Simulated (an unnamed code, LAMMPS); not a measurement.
## Finding the fault: aqueous Li+ and acetate, 2.8 mol of salt per kg of water at 400 K (133 atoms)

Program: the unnamed code. The cell: 4 C, 43 O, 84 H and 2 Li.

Input file input.yaml:

```yaml
crystal:
  lattice:
    - [10.92421, 0.0, 0.0]
    - [0.0, 10.92421, 0.0]
    - [0.0, 0.0, 10.92421]
  atoms:
    - { symbol: C, position: [0.19263, 0.32787, 0.05748] }
    - { symbol: C, position: [0.2485, 0.19621, 0.06729] }
    - { symbol: O, position: [0.21656, 0.12163, 0.98078] }
    - { symbol: O, position: [0.27069, 0.17417, 0.17816] }
    - { symbol: H, position: [0.13265, 0.35303, 0.97486] }
    - { symbol: H, position: [0.26686, 0.39177, 0.05737] }
    - { symbol: H, position: [0.13066, 0.34237, 0.13525] }
    - { symbol: C, position: [0.62844, 0.01832, 0.78457] }
    - { symbol: C, position: [0.59017, 0.96218, 0.66688] }
    - { symbol: O, position: [0.48887, 0.00769, 0.62692] }
    - { symbol: O, position: [0.65636, 0.88013, 0.62363] }
    - { symbol: H, position: [0.62196, 0.11704, 0.77736] }
    - { symbol: H, position: [0.72188, 0.99042, 0.82237] }
    - { symbol: H, position: [0.56432, 0.99445, 0.85605] }
    - { symbol: O, position: [0.75902, 0.32624, 0.1285] }
    - { symbol: H, position: [0.81709, 0.373, 0.07538] }
    - { symbol: H, position: [0.74245, 0.24442, 0.09095] }
    - { symbol: O, position: [0.19967, 0.95959, 0.56674] }
    [... 109 atom lines left out ...]
    - { symbol: H, position: [0.11193, 0.60941, 0.95871] }
    - { symbol: O, position: [0.3994, 0.49885, 0.55548] }
    - { symbol: H, position: [0.3767, 0.54183, 0.63305] }
    - { symbol: H, position: [0.48562, 0.51988, 0.53305] }
    - { symbol: Li, position: [0.34202, 0.00753, 0.69934] }
    - { symbol: Li, position: [0.34065, 0.34724, 0.4844] }
kpoints:
  mp_grid: { grid: [1, 1, 1] }
hamiltonian:
  xc: pbe
  dispersion: d3bj
scf:
  occupations: { method: gaussian, width: 0.05 }
  eigensolver:
    kind:
      support_functions: { accuracy: low, density_matrix: { truncated: {} } }
  max_iter: 75
output:
  forces: true
  eigenvalues: true
  populations: true
```

On the command line:

```sh
> dft run input.yaml --threads 4 --pin off --max-ram 8192MiB --backend cpu --events-out ev --progress --plain --runs-dir out
```

What it wrote:

```text
Error: 2 input errors — fix all and re-run
  1. scf.eigensolver.kind.support_functions.density_matrix.truncated with output.eigenvalues: true / output.band_residual_tolerance — output.eigenvalues: true solves for levels over bands that are not computed with a truncated density matrix; leave output.eigenvalues out, or use density_matrix: full
  2. scf.eigensolver.kind.support_functions.density_matrix.truncated with output.populations / output.dos.projected / output.hubbard — populations and occupation matrices are of bands that are not computed with a truncated density matrix; use density_matrix: full
```

Run time: 0.02 s. Hardware: 4 threads of AMD EPYC 9R45, shared host; peak memory 0.046 GiB.

**Question.** What is wrong with this input, and how is it mended?

Levels asked of a truncated density matrix: support_functions.accuracy = "low" and support_functions.density_matrix.truncated = {}.

The fix is to ask for no levels or populations, or keep the full density matrix.

The program refused it before any cycle.

[Logs are printed without paths, hosts, clocks, repeated set-up lines and the standing remarks that a program may print on its own settings, such as how far it seeks lower states.]

[Hosts, paths, dates, database ids (printed as entryN), source tags and the programs' standing remarks are cut or masked in the printed files.]
